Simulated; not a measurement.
# What SnPb (model cell, started as rocksalt type) distorts into

Aim: this structure of SnPb (model cell, started as rocksalt type) is to be tested for unstable modes, and one is followed downhill.

Method: DFT PBEsol, scalar-relativistic, plane waves, PAW; PAW set soft_1.

The structure was built from a prototype and need not be the compound's stable phase.

### Step 1. The starting structure

It takes space group Fm-3m (No. 225, cubic). Conventional cell: a = 6.222 Å, b = 6.222 Å, c = 6.222 Å, α = 90.00°, β = 90.00°, γ = 90.00°. Nearest to Pb lie 6 Sn at 3.11 Å. Nearest to Sn lie 6 Pb at 3.11 Å. Farther neighbours are not listed.

### Step 2. The dispersion

The cell comes from relaxations at this level that are not shown. Stability and thermal properties need the whole zone. Linear response on a 4×4×4 q mesh gives force constants as far as a supercell of that size would.

input.yaml

```yaml
crystal:
  lattice:
    - [0.0, 3.1111967091, 3.1111967091]
    - [3.1111967091, 0.0, 3.1111967091]
    - [3.1111967091, 3.1111967091, 0.0]
  atoms:
    - { symbol: Pb, position: [0.0, 0.0, 0.0] }
    - { symbol: Sn, position: [0.5, 0.5, 0.5] }
kpoints:
  mp_grid: { grid: [12, 12, 12] }
hamiltonian:
  xc: pbesol
  pseudopotentials: { kind: paw, paw: { folder: soft_1 }, xc_functional: pbe }
scf:
  occupations: { method: methfessel_paxton, width: 0.2 }
output:
  eigenvalues: true
phonons:
  method: dfpt
  qmesh: [4, 4, 4]
  temperatures: { t_max: 1000, t_step: 50 }
  qpath:
    path:
      - [[0.0, 0.0, 0.0], [0.5, 0.0, 0.5], [0.625, 0.25, 0.625]]
      - [[0.375, 0.375, 0.75], [0.0, 0.0, 0.0], [0.5, 0.5, 0.5], [0.5, 0.25, 0.75], [0.5, 0.0, 0.5]]
    npoints: 10
```

Launch:

```bash
dft run input.yaml --threads 4 --pin off --max-ram 10240MiB --backend cpu --events-out ev --progress --plain --runs-dir out
```

Numbers of over 12 decimals in the logs are rounded to 6 here.

Log:

```text
Engine: dft, aarch64-unknown-linux-gnu
Pseudopotentials: kind: paw
Pseudopotential: Pb, paw, valence charge 14, recommended cutoff 420 eV (normal), soft_1/Pb.paw
Pseudopotential: Sn, paw, valence charge 14, recommended cutoff 420 eV (normal), soft_1/Sn.paw
Functional definition: PBEsol
  exchange = pbesol_x
  correlation = pbesol_c
Crystal: 2 atoms, lattice volume = 60.230 Å³
Basis set: ecut = 420 eV, 1243 PW (Γ), exchange–correlation on 60×60×60 points (8 copies of the dense FFT grid, shifted against one another)
Bands: 18, of which v1, the nominal top of the filled ones, is band 14 counted from 1 (13 counted from 0)
Symmetry: 48 space group operations
k-points: 72 of 1728
Non-local potential: Pb, projectors of the file, l = 0: 2, l = 1: 2, l = 2: 2, l = 3: 1
Non-local potential: Sn, projectors of the file, l = 0: 2, l = 1: 2, l = 2: 2, l = 3: 1
PAW form: soft (Blöchl's): semilocal exchange-correlation on the pseudo side does not see the compensation charge
PAW frozen core: Pb, regenerated for the run's functional, and the local potential with it (the file was generated under x = pbe(κ = 0.804, μ = 0.219515), c = pbe(β = 0.066725))
PAW frozen core: Sn, regenerated for the run's functional, and the local potential with it (the file was generated under x = pbe(κ = 0.804, μ = 0.219515), c = pbe(β = 0.066725))
PAW one-centre angular grid: Pb, 590 points (default); XC on 64 Gauss nodes
PAW one-centre angular grid: Sn, 590 points (default); XC on 64 Gauss nodes
Initial density: superposition of atomic densities (chi_scale 0.1, normalization cell, long waves kept (reshape's long-wave potential 0.00 eV rms))
Initial wavefunctions: pseudopotential atomic-orbital guess
Functional: x = pbesol(κ = 0.804, μ = 0.123457), c = pbesol(β = 0.046)
SCF iter   1: F=—  HF=-17706.917297 eV  |F-HF|=—  |Δ(HF+E_count)|=         —  Δρ=2.06e-2  dr2=5.05e-1  ethr=3.10e-3  ⟨swp⟩=5.8  Hψ=6900  notcnv=0
preconditioner: auto → Kerker (q_TF=auto, 2.401 Å⁻¹)  [metal: Δε(μ)=0.040 eV  Ē_g=18.426 eV  σ=0.200 eV  W_gap=0.17  n_scr=14 (ndim 8)  ℏωp=25.3 eV  f_vac=0.000  D(μ)=1.49/eV (n_scr^D=14)]
SCF iter   2: F=—  HF=-17706.778588 eV  |F-HF|=—  |Δ(HF+E_count)|=   1.39e-1  S|Δr|=    0.00e0  Δρ=1.15e-2  dr2=1.61e-1  ethr=1.80e-3  ⟨swp⟩=2.0  Hψ=2112  notcnv=0  defer=3
SCF iter   3: F=—  HF=-17706.726278 eV  |F-HF|=—  |Δ(HF+E_count)|=   5.23e-2  S|Δr|=    0.00e0  Δρ=2.74e-3  dr2=7.31e-3  ethr=5.73e-4  ⟨swp⟩=2.2  Hψ=2174  notcnv=0  defer=3
SCF iter   4: F=—  HF=-17706.724510 eV  |F-HF|=—  |Δ(HF+E_count)|=   1.77e-3  S|Δr|=    0.00e0  Δρ=2.98e-4  dr2=4.81e-5  ethr=2.61e-5  ⟨swp⟩=2.9  Hψ=2021  notcnv=0  defer=3
SCF iter   5: F=—  HF=-17706.724526 eV  |F-HF|=—  |Δ(HF+E_count)|=   1.62e-5  S|Δr|=    0.00e0  Δρ=1.32e-4  dr2=1.27e-5  ethr=1.72e-7  ⟨swp⟩=2.0  Hψ=2284  notcnv=0  defer=3
SCF iter   6: F=—  HF=-17706.724536 eV  |F-HF|=—  |Δ(HF+E_count)|=   1.01e-5  S|Δr|=    0.00e0  Δρ=4.80e-5  dr2=1.98e-6  ethr=4.54e-8  ⟨swp⟩=2.8  Hψ=1904  notcnv=0  defer=3
SCF iter   7: F=—  HF=-17706.724535 eV  |F-HF|=—  |Δ(HF+E_count)|=   1.67e-6  S|Δr|=    0.00e0  Δρ=1.22e-5  dr2=1.21e-7  ethr=7.06e-9  ⟨swp⟩=2.0  Hψ=1533  notcnv=0  defer=5
SCF iter   8: F=—  HF=-17706.724535 eV  |F-HF|=—  |Δ(HF+E_count)|=   2.44e-9  S|Δr|=    0.00e0  Δρ=2.13e-6  dr2=3.98e-9  ethr=4.33e-10  ⟨swp⟩=2.0  Hψ=1806  notcnv=0  defer=5
SCF iter   9: F=—  HF=-17706.724535 eV  |F-HF|=—  |Δ(HF+E_count)|=  2.33e-10  S|Δr|=    0.00e0  Δρ=5.93e-7  dr2=1.75e-10  ethr=1.42e-11  ⟨swp⟩=2.1  Hψ=1923  notcnv=0  defer=5
SCF iter  10: F=-17706.724535 eV  HF=-17706.724535 eV  |F-HF|=3.64e-12  |Δ(HF+E_count)|=  2.91e-11  S|Δr|=    0.00e0  Δρ=7.85e-8  dr2=3.63e-12  ethr=1.00e-12  ⟨swp⟩=5.6  Hψ=6959  notcnv=0
SCF 1 converged in 10 iterations: F = -17706.724535 eV  dr2 = 3.63e-12
  greatest PAW one-centre occupation: 0.991 electrons in one spin orbital (limit 2), on the Sn atom at site 1 (counted from 0), in its partial waves of l = 2
Initial density: read from a saved state, or passed on in memory by an earlier SCF of this step, an earlier step, the calling program or the single point that the run made first
iter 1 solved again at ethr=1.80e-7 eV; its pass at ethr=3.10e-3 eV (dr2=5.03e-5 eV) is discarded
SCF iter   1: F=—  HF=-17706.724534 eV  |F-HF|=—  |Δ(HF+E_count)|=         —  Δρ=1.19e-6  dr2=5.10e-10  ethr=1.80e-7  ⟨swp⟩=3.3  Hψ=10554  notcnv=0
eigensolver tolerance schedule: the retry pair's looser diagonalisation over-reported the residual by 98710.80 of it (diagonalisation noise at an unbounded share of the residual, at the tolerance the schedule requests for it); recorded, not acted on — ethr = c·dr2/N_el stays at c = 1.0e-1
preconditioner: auto → Kerker (q_TF=auto, 2.401 Å⁻¹)  [metal: Δε(μ)=0.024 eV  Ē_g=18.638 eV  σ=0.200 eV  W_gap=0.10  n_scr=14 (ndim 8)  ℏωp=25.3 eV  f_vac=0.000  D(μ)=1.51/eV (n_scr^D=14)]
SCF iter   2: F=—  HF=-17706.724535 eV  |F-HF|=—  |Δ(HF+E_count)|=   5.03e-7  S|Δr|=    0.00e0  Δρ=6.96e-7  dr2=1.85e-10  ethr=1.82e-12  ⟨swp⟩=3.8  Hψ=3495  notcnv=0
SCF iter   3: F=—  HF=-17706.724535 eV  |F-HF|=—  |Δ(HF+E_count)|=  1.09e-10  S|Δr|=    0.00e0  Δρ=4.24e-7  dr2=6.52e-11  ethr=1.00e-12  ⟨swp⟩=2.0  Hψ=2149  notcnv=0
SCF iter   4: F=—  HF=-17706.724535 eV  |F-HF|=—  |Δ(HF+E_count)|=  4.00e-11  S|Δr|=    0.00e0  Δρ=1.94e-7  dr2=1.30e-11  ethr=1.00e-12  ⟨swp⟩=1.0  Hψ=1296  notcnv=0
SCF iter   5: F=-17706.724535 eV  HF=-17706.724535 eV  |F-HF|=3.64e-12  |Δ(HF+E_count)|=  3.64e-12  S|Δr|=    0.00e0  Δρ=7.30e-8  dr2=1.74e-12  ethr=1.00e-12  ⟨swp⟩=3.0  Hψ=3202  notcnv=0
SCF 2 converged in 5 iterations: F = -17706.724535 eV  dr2 = 1.74e-12
phonons: the bands overlap, so this run is a metal and interpolates without the dipole-dipole term. If the crystal is really an insulator or semiconductor, its LO-TO splitting is missing
NSCF: frozen V_eff on 72 k-points
WARN: eigensolver did not converge in 2 slots of this pass, the one above among them; of largest residual over every band (k=28): 1 band(s) unlocked (lowest unlocked band 17, counted from 0; max residual 9.47e-6 eV among the unlocked bands, 9.47e-6 eV over every band); of lowest unlocked band (k=28): band 17
NSCF: frozen V_eff on 163 k-points
DFPT response loops at q = (0, 0, 0) (fractional): preconditioner auto → Kerker (q_TF=auto, 2.401 Å⁻¹) (partly filled bands, converged f_vac=0.000); β = 1.00, the filter's whole step (`scf.mixing.beta` (0.50) is not read by the response loops under this deck's `scf.mixing.preconditioner`; to damp them name `kerker` or `kerker_dos`, under which they read `scf.mixing.beta`, and type it under 1.00, their step now; both keys bind the ground state too); Broyden in place of MSR1
NSCF: frozen V_eff on 1872 k-points
DFPT response loops at q = (0, 0, 0.25) (fractional): mixed as the last ones told, above
NSCF: frozen V_eff on 952 k-points
DFPT response loops at q = (0, 0, -0.5) (fractional): mixed as the last ones told, above
NSCF: frozen V_eff on 1020 k-points
DFPT response loops at q = (0, 0.25, 0.25) (fractional): mixed as the last ones told, above
NSCF: frozen V_eff on 3456 k-points
DFPT response loops at q = (0, 0.25, -0.5) (fractional): mixed as the last ones told, above
NSCF: frozen V_eff on 1872 k-points
DFPT response loops at q = (0, 0.25, -0.25) (fractional): mixed as the last ones told, above
NSCF: frozen V_eff on 560 k-points
DFPT response loops at q = (0, -0.5, -0.5) (fractional): mixed as the last ones told, above
NSCF: frozen V_eff on 1020 k-points
DFPT response loops at q = (0.25, -0.5, -0.25) (fractional): mixed as the last ones told, above
SCF converged after 10 iterations
Stability not checked: this state was not tested for a lower state beside it, because cold or Methfessel-Paxton smearing, or corrected tetrahedra, fill the levels in a way that the test cannot read (fill_not_monotonic; see scf.lower_state_search)
Free energy (F): -17706.724535 eV
Harris-Foulkes:  -17706.724535 eV  (|F-HF|=3.64e-12)
Internal energy: -17706.721402 eV  (E = F + TS)
E sigma→0 (E₀):  -17706.723751 eV
Entropy (-TS):   -0.003133 eV (-1.567 meV/atom)
Fermi energy:    9.954680 eV
--- Per-component energies (eV) ---
  E_band       = -139.186994
  E_kinetic    = 462.096861
  E_local      = -2121.160368  (includes V_loc(G=0)·N_el)
  E_nonlocal   = 454.710570
  E_hartree    = 939.841341
  E_xc         = -328.302720
  E_vxc        = -217.894292  (∫ρ·V_xc dr)
  E_paw        = -14540.392289  (= ΣΔE_a)
  E_vpaw       = -596.622679  (= ΣTr[D̂ρ^β])
  E_aug_tail   = 0.000279  (compensation charges beyond the density's cutoff)
  E_ewald      = -2573.862086
  E_core_change = 0.347010  (= ΣΔE_core)
  E_smearing   = -0.003133  (= −TS)
  E_closure    = -0.000000  (closes the sum)
  Σ components = -17706.724535   (vs F -17706.724535, Δ=0.00e0)
--- Band table (eV; the first three rows and the last of 72) ---
  k-point 0: bands = [... 10 lower, -1.3110, 7.7288, 10.1618, 10.1618, 10.1618, 15.2250, 15.2250, 15.2250]
  k-point 1: bands = [... 10 lower, -1.2312, 7.2164, 10.1793, 10.1793, 10.4861, 14.8605, 14.8744, 14.8744]
  k-point 2: bands = [... 10 lower, -0.9926, 6.1614, 10.2396, 10.2396, 10.9705, 14.1229, 14.1229, 14.1301]
  k-point 71: bands = [... 10 lower, 1.7927, 3.3008, 6.4493, 6.4493, 11.9921, 12.3997, 16.1865, 16.1865]
--- Phonons (Γ-DFPT): 2 representative perturbations + reference (Σ response iterations 6) ---
  ASR residual: 9.106e-6 → 0.000e0 eV/Å²; symmetrization residual: 6.923e-5 eV/Å²
  ASR residual per site (eV/Å²): 2.43e-6 9.11e-6
  Γ frequencies (cm⁻¹): 0.00 0.00 0.00 109.02 109.02 109.02
--- Phonons (arbitrary-q DFPT): 8 irreducible q on the 4×4×4 mesh ---
  q = [0.0000, 0.0000, 0.0000] (star 1, of the zone-centre solve; hermiticity 4.20e-5, symmetrization 6.99e-12): -0.00 0.00 0.00 109.02 109.02 109.02
  q = [0.0000, 0.0000, 0.2500] (star 8, 2 solved perturbations on 936 of 1728 k-point pairs; hermiticity 9.06e-6, symmetrization 4.30e-12): 38.97 38.97 48.75 65.77 82.73 82.73
  q = [0.0000, 0.0000, -0.5000] (star 4, 2 solved perturbations on 476 of 1728 k-point pairs; hermiticity 4.15e-13, symmetrization 7.45e-12): 61.76 61.76 71.08 78.92 78.92 94.58
  q = [0.0000, 0.2500, 0.2500] (star 6, 4 solved perturbations in 1608 linear systems a pass and spin channel, the states on 510 of 1728 k-point pairs; hermiticity 4.70e-5, symmetrization 8.84e-13): -13.98 -13.98 60.14 86.63 104.02 104.02
  q = [0.0000, 0.2500, -0.5000] (star 24, 4 solved perturbations in 5328 linear systems a pass and spin channel, the states on 1728 of 1728 k-point pairs; hermiticity 8.00e-6, symmetrization 2.37e-12): 34.66 36.20 42.17 94.05 96.27 103.70
  q = [0.0000, 0.2500, -0.2500] (star 12, 4 solved perturbations in 2892 linear systems a pass and spin channel, the states on 936 of 1728 k-point pairs; hermiticity 3.75e-5, symmetrization 4.08e-12): -16.12 52.75 65.42 77.70 86.09 104.17
  q = [0.0000, -0.5000, -0.5000] (star 3, 4 solved perturbations in 886 linear systems a pass and spin channel, the states on 280 of 1728 k-point pairs; hermiticity 3.61e-5, symmetrization 1.59e-12): -25.37 -22.89 -22.89 110.20 110.20 112.27
  q = [0.2500, -0.5000, -0.2500] (star 6, 4 solved perturbations in 1544 linear systems a pass and spin channel, the states on 510 of 1728 k-point pairs; hermiticity 2.58e-5, symmetrization 1.69e-12): -20.56 -20.56 65.88 84.59 109.23 109.23
  sum rule: each row above includes the acoustic sum rule's correction from the zone centre's row sums; it moved no ω² by more than (0.14 cm⁻¹)²
  mesh force constants: q→R imaginary residual 9.26e-18; ASR residual 9.106e-6 → 0.000e0 eV/Å²; symmetrization residual 2.220e-15 eV/Å²
  interpolated dispersion: 62 rows × 6 modes
  density of states and harmonic sums: on the 20×20×20 q-mesh, interpolated from the force constants of a 4×4×4 supercell (no non-analytic term)
  largest difference from the sums on the solved wave vectors: F 5.39e-2 eV, S 6.38e-5 and C_V 1.01e-5 eV/K
  zero-point energy: 0.023874 eV/cell   skipped modes (ω ≤ 0): 188, of them read as no rigid motion or as one in doubt: 185 (6.349e-1 modes/cell left out, lowest -26.18 cm⁻¹)   left out of the sums: 1.06e-1 of the cell's modes: C_V's classical limit lies that fraction below 3 k_B per atom; for a crystal, a wire or a layer, F and S can be off by more, and a phonons.interpolated_qmesh denser along its periods is the remedy for the sampling
```

The job ended after 6.9 min (4 threads of Arm Neoverse V1, shared host; peak memory 4.1 GiB; 27 min of CPU time).

Numbers from this step:

```yaml
volume_per_atom: 30.11 Å³
gap_on_the_k_mesh: 0 eV
sum_rule_residual_before_enforcement: 9.11e-6 eV/Å²
lowest_frequency_on_the_path: -26.27 cm⁻¹
point_group: m-3m
highest_frequency_on_the_path_or_at_a_solved_wavevector: 112.9 cm⁻¹
highest_optical_mode_at_the_zone_centre_no_lo_to_term: 109.0 cm⁻¹
lowest_optical_zone_centre_mode: 109.0 cm⁻¹
lowest_mode_on_the_q_mesh_acoustic_modes_at_gamma_apart: -25.37 cm⁻¹
```

Frequencies (cm⁻¹) solved at each irreducible wavevector; negative means imaginary. Frequencies by wavevector, by row:

```csv
q in reciprocal lattice units,star,mode 1,mode 2,mode 3,mode 4,mode 5,mode 6
0 0 0,1,0,0,0,109,109,109
0 0 0.25,8,39,39,48.8,65.8,82.7,82.7
0 0 -0.5,4,61.8,61.8,71.1,78.9,78.9,94.6
0 0.25 0.25,6,-14,-14,60.1,86.6,104,104
0 0.25 -0.5,24,34.7,36.2,42.2,94,96.3,103.7
0 0.25 -0.25,12,-16.1,52.8,65.4,77.7,86.1,104.2
0 -0.5 -0.5,3,-25.4,-22.9,-22.9,110.2,110.2,112.3
0.25 -0.5 -0.25,6,-20.6,-20.6,65.9,84.6,109.2,109.2
```

Interpolated from a 4×4×4 q mesh. Phonon branches along the path, in cm⁻¹:

```csv
point,branch 1,branch 2,branch 3,branch 4,branch 5,branch 6
Γ,0,0,0,109,109,109
halfway,-14,-14,60,87,104,104
X,-25,-23,-23,110,110,112
halfway,-26,3,9,105,106,112
U,-26,34,45,94,97,113
jump to K,-26,34,45,94,97,113
halfway,-16,56,58,74,75,95
Γ,0,0,0,109,109,109
halfway,39,39,49,66,83,83
L,62,62,71,79,79,95
halfway,38,38,64,82,100,100
W,-21,-21,66,85,109,109
halfway,-25,-24,40,98,107,112
X,-25,-23,-23,110,110,112
```

The phonon branches as a text plot (rows in cm⁻¹):

```
    110 |**     *************         ***                ********
    104 | **   * ***   **    **     **  **             **   ***
     98 |   ***         ***    *  ***    **         ***
     93 |  *    *         ***   *****           *****       **
     87 |   *  *           * **           **   *   *     ***
     81 |    **             **** ***        *    ********
     75 |                      **          * ****
     69 |                        *           *  ****
     64 |                   ****            *  ***  ********
     58 |    ****          *   **             **  **        *
     52 |   *                **  *           **     *
     46 |        *        * *    *          **       *       *
     40 |                * *      **       **         *
     35 |  *      **      *       **
     29 |               **          *     **           *      *
     23 |               *           *     *
     17 | *                              *              *
     11 |              *             *  **
      6 |              *                *
      0 |*                            **
     -6 | *                          *
    -12 |  *****    *               *                          *
    -18 |       *           ********                     *
    -23 |        ***********                              *******
         Γ           X  U|K            Γ         L        W     X
```

Symmetry leaves 8 wavevectors to solve. The lowest mode among them, the acoustic zeros apart, lies at q = (0, -0.5, -0.5) and is imaginary, 25.4i cm⁻¹, so the energy falls along it.

### Step 3. The mode frozen in, largest atomic shift 0 Å

The mode followed lies at q = (0, -0.5, -0.5) with frequency 22.9i cm⁻¹ and is 2-fold degenerate, one of the unstable modes though not the softest. At small amplitude the distorted cell has space group no. 63 by a symmetry search on the positions. The undistorted cell that holds it gives the zero of energy on the same k mesh.

System of this step: SnPb (model cell, started as rocksalt type). The structure is cubic, space group Fm-3m (No. 225). The conventional cell has a = 6.222 Å, b = 6.222 Å, c = 6.222 Å, α = 90.00°, β = 90.00°, γ = 90.00°. Pb has 6 Sn at 3.11 Å nearest. Sn has 6 Pb at 3.11 Å nearest. Farther neighbours are not listed.

input.yaml, the sections that differ from step 2:

```yaml
crystal:
  lattice:
    - [0.0, -3.1111967091, -3.1111967091]
    - [0.0, 3.1111967091, -3.1111967091]
    - [6.2223934182, 0.0, 0.0]
  atoms:
    - { symbol: Pb, position: [0.5, 0.5, 0.5] }
    - { symbol: Pb, position: [0.0, 0.0, 0.0] }
    - { symbol: Sn, position: [0.5, 0.5, 0.0] }
    - { symbol: Sn, position: [0.0, 0.0, 0.5] }
kpoints:
  mp_grid: { grid: [10, 10, 8] }
output:
  forces: true
  stress: true
  eigenvalues: true
# hamiltonian, scf: as in step 2
# phonons: removed
```

Log:

```text
[...]
Crystal: 4 atoms, lattice volume = 120.460 Å³
Basis set: ecut = 420 eV, 2405 PW (Γ), exchange–correlation on 60×60×90 points (8 copies of the dense FFT grid, shifted against one another)
Bands: 34, of which v1, the nominal top of the filled ones, is band 28 counted from 1 (27 counted from 0)
Symmetry: 32 space group operations
[...]
k-points: 105 of 800
[...]
k-point 0: bands = [... 24 lower, 7.7288, 7.8844, 7.8844, 10.1598, 10.1627, 10.1627, 13.1196, 15.2250, ... 2 higher]
  k-point 1: bands = [... 24 lower, 7.3606, 7.9474, 7.9474, 10.0304, 10.0304, 10.6883, 13.1702, 14.3999, ... 2 higher]
  k-point 2: bands = [... 24 lower, 6.8888, 8.1327, 8.1327, 9.6906, 9.6906, 11.8070, 12.8820, 13.3221, ... 2 higher]
  k-point 104: bands = [... 24 lower, 6.4501, 6.4501, 6.4501, 6.4501, 11.9902, 11.9902, 12.3998, 12.3998, ... 2 higher]
[key lines of the parts left out:]
SCF converged after 8 iterations
Free energy (F): -35413.448681 eV
Fermi energy:    9.953145 eV
P = ⅓ Tr σ = 0.0326 GPa (0.326 kbar)
```

It took 6.7 s on 4 threads; peak memory 0.6 GiB; 26 s of CPU time.

This step gave:

| Item | Value |
| --- | --- |
| pressure | 0.03259 GPa |
| energy from the undistorted cell | 0 meV/atom |

The run ends at a pressure of 0.03 GPa.

### Step 4. The mode frozen in, largest atomic shift 0.6 Å

The atoms are moved along the unstable eigenvector, the largest shift by 0.6 Å, with the cell fixed.

input.yaml, the sections that differ from step 3:

```yaml
crystal:
  lattice:
    - [0.0, -3.1111967091, -3.1111967091]
    - [0.0, 3.1111967091, -3.1111967091]
    - [6.2223934182, 0.0, 0.0]
  atoms:
    - { symbol: Pb, position: [0.5945288852, 0.5945288852, 0.5] }
    - { symbol: Pb, position: [-0.0945288852, -0.0945288852, 0.0] }
    - { symbol: Sn, position: [0.4035740816, 0.4035740816, 0.0] }
    - { symbol: Sn, position: [0.0964259184, 0.0964259184, 0.5] }
# kpoints, hamiltonian, scf, output: as in step 3
```

Log:

```text
[...]
Crystal: 4 atoms, lattice volume = 120.460 Å³
Basis set: ecut = 420 eV, 2405 PW (Γ), exchange–correlation on 60×60×90 points (8 copies of the dense FFT grid, shifted against one another)
Bands: 34, of which v1, the nominal top of the filled ones, is band 28 counted from 1 (27 counted from 0)
Symmetry: 8 space group operations
[...]
k-points: 155 of 800
[...]
k-point 0: bands = [... 24 lower, 6.1352, 8.5057, 9.2060, 9.2861, 9.7978, 11.6009, 13.5468, 14.1778, ... 2 higher]
  k-point 1: bands = [... 24 lower, 6.1506, 8.5375, 8.9424, 9.2620, 9.6006, 12.0156, 13.8139, 14.0501, ... 2 higher]
  k-point 2: bands = [... 24 lower, 6.9477, 8.5041, 8.6280, 9.1577, 9.1893, 12.5762, 13.0684, 13.8348, ... 2 higher]
  k-point 154: bands = [... 24 lower, 6.0064, 6.0064, 6.4915, 6.4915, 12.0321, 12.0321, 12.4895, 12.4895, ... 2 higher]
[key lines of the parts left out:]
SCF converged after 7 iterations
Free energy (F): -35413.554149 eV
Fermi energy:    10.005926 eV
P = ⅓ Tr σ = -0.7905 GPa (-7.905 kbar)
```

It took 9.6 s on 4 threads; peak memory 0.71 GiB.

Numbers from this step:

```
pressure                         : -0.7905 GPa
energy from the undistorted cell : -26.46 meV/atom
```

The energy, extrapolated to zero smearing, is -26.46 meV/atom against the undistorted cell.

The run ends at a pressure of -0.79 GPa, with forces up to 0.035 eV/Å.

(Part 1 of 2 ends here.)

[Logs are printed without paths, hosts, clocks, repeated set-up lines and the standing remarks that a program may print on its own settings, such as how far it seeks lower states.]

[Hosts, paths, dates, database ids (printed as entryN), source tags and the programs' standing remarks are cut or masked in the printed files.]
